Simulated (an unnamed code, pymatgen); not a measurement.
## Powder patterns of LiZnCl3 with pymatgen

Aim: the powder lines of LiZnCl3, from the structure by a short script. A made-up structure: cell and coordinates come from a PBEsol relaxation of a made-up starting structure.

Library: pymatgen 2026.9.24; kinematic powder X-ray diffraction, neutral independent atoms without anomalous dispersion, Lorentz-polarisation factor of an unpolarised beam without monochromator.

## Run 1: X-rays of λ = 0.7749 Å

sample.cif:

```cif
data_sample
_cell_length_a 3.64283
_cell_length_b 6.19298
_cell_length_c 6.57291
_cell_angle_alpha 87.1266
_cell_angle_beta 89.9748
_cell_angle_gamma 89.9987
_space_group_name_H-M_alt 'P1'
_space_group_IT_number 1
loop_
_space_group_symop_operation_xyz
  'x,y,z'
loop_
_atom_site_label
_atom_site_type_symbol
_atom_site_fract_x
_atom_site_fract_y
_atom_site_fract_z
_atom_site_occupancy
  Zn1 Zn 0.51008 0.43564 0.36588 1
  Cl1 Cl 0.00994 0.56023 0.54117 1
  Cl2 Cl 0.51032 0.64096 0.07569 1
  Cl3 Cl 0.51008 0.07954 0.35329 1
  Li1 Li 0.01018 0.85123 0.23107 1
```

run.py:

```python
from pymatgen.analysis.diffraction.xrd import XRDCalculator
from pymatgen.core import Structure

s = Structure.from_file("sample.cif")
print(s.composition.formula, "|", len(s), "sites | density %.3f g/cm^3" % s.density)
calc = XRDCalculator(wavelength=0.7749)
pat = calc.get_pattern(s, two_theta_range=(2, 15))
from math import pi
print("  2theta        Q        d        I  hkl")
for tt, d, i, hkls in zip(pat.x, pat.d_hkls, pat.y, pat.hkls):
    if i >= 1:
        print(f"{tt:8.3f} {2 * pi / d:8.4f} {d:8.4f} {i:8.2f}  " + " ".join("(" + " ".join(map(str, h["hkl"])) + ")x%d" % h["multiplicity"] for h in hkls))
```

```console
$ python run.py
```

```text
Li1 Zn1 Cl3 | 5 sites | density 2.004 g/cm^3
  2theta        Q        d        I  hkl
   6.767   0.9571   6.5646   100.00  (0 0 1)x2
   7.183   1.0158   6.1852    45.87  (0 1 0)x2
   9.624   1.3603   4.6188    12.96  (0 1 1)x2
  10.119   1.4302   4.3932    10.27  (0 1 -1)x2
  12.211   1.7248   3.6428    18.49  (1 0 0)x2
  13.558   1.9142   3.2823     5.55  (0 0 2)x2
  13.971   1.9722   3.1859    13.35  (1 0 1)x2
  13.976   1.9729   3.1847    13.32  (1 0 -1)x2
  14.181   2.0017   3.1389     2.23  (1 1 0)x2
  14.181   2.0017   3.1389     2.24  (1 -1 0)x2
  14.394   2.0317   3.0926    10.13  (0 2 0)x2
```

Time and hardware: 1.3 s on 4 threads of Arm Neoverse V1, on a shared host, peak memory 0.18 GiB.

11 lines are printed; the strongest is 001 at 6.77° (d = 6.565 Å).

**Reading.** The cell of run 1 is triclinic, P1. In the true structure no condition holds for general hkl: the lattice is primitive. The space group sets no further condition on zones or rows. Absences alone leave P1 and P-1; intensities must choose among them.

[Logs are printed without paths, hosts, clocks, repeated set-up lines and the standing remarks that a program may print on its own settings, such as how far it seeks lower states.]

[A formula made up here can match a known compound.]
